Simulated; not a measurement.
Entries from a set of simulations; values are calculated unless marked as measured.

```
! title: Simulated STM of Ir(311)
! method: plane-wave DFT, PBE, built-in PAW; Tersoff-Hamann images (and 2 further levels or steps)
! program: unnamed code
! settings of one run: cutoff 420 eV, 22×14×1 k-mesh, Fermi-Dirac occupations, smearing width 0.05 eV, surface Ir(311), biases (-0.2, -0.7, -1.5, 0.2, 0.7, 1.5) V, heights (3, 4.5) Å
! cost: 4 runs, 7.3 min in all on 4 threads of Arm Neoverse V2, shared host (the runs of this entry)
! notes: The program’s warnings: xc potential rough in thin density. The in-plane cell was held at the value typed in, not relaxed. Spin-orbit coupling is left out, which matters for the bands of elements this heavy.
! work function: 5.31 eV
! filled states, sample bias -0.2 V, setpoint the mean density at 3 Å: corrugation 0.76 Å, highest over Ir
! filled states, sample bias -0.2 V, setpoint the mean density at 4.5 Å: corrugation 0.38 Å, highest over Ir
! filled states, sample bias -0.7 V, setpoint the mean density at 3 Å: corrugation 0.78 Å, highest over Ir
! filled states, sample bias -0.7 V, setpoint the mean density at 4.5 Å: corrugation 0.36 Å, highest over Ir
! filled states, sample bias -1.5 V, setpoint the mean density at 3 Å: corrugation 0.59 Å, highest over Ir
! filled states, sample bias -1.5 V, setpoint the mean density at 4.5 Å: corrugation 0.29 Å, highest over Ir
! empty states, sample bias +0.2 V, setpoint the mean density at 3 Å: corrugation 0.63 Å, highest over Ir
! empty states, sample bias +0.2 V, setpoint the mean density at 4.5 Å: corrugation 0.28 Å, highest over Ir
! empty states, sample bias +0.7 V, setpoint the mean density at 3 Å: corrugation 0.73 Å, highest over Ir
! empty states, sample bias +0.7 V, setpoint the mean density at 4.5 Å: corrugation 0.35 Å, highest over Ir
! empty states, sample bias +1.5 V, setpoint the mean density at 3 Å: corrugation 0.69 Å, highest over Ir
! empty states, sample bias +1.5 V, setpoint the mean density at 4.5 Å: corrugation 0.32 Å, highest over Ir
CELL_PARAMETERS angstrom
2.71529 0.00000 0.00000
-1.35765 4.50280 0.00000
0.00000 0.00000 25.10462
ATOMIC_POSITIONS crystal
Ir 0.81818 0.63636 0.33858
Ir 0.09091 0.18182 0.38470
Ir 0.36475 0.72950 0.42928
Ir 0.63758 0.27389 0.47740
Ir 0.90955 0.81837 0.52266
Ir 0.17934 0.35784 0.56825
Ir 0.45873 0.91544 0.62032
Ir 0.73276 0.46433 0.65664
```

[Logs are printed without paths, hosts, clocks, repeated set-up lines and the standing remarks that a program may print on its own settings, such as how far it seeks lower states.]

[Hosts, paths, dates, database ids (printed as entryN), source tags and the programs' standing remarks are cut or masked in the printed files.]
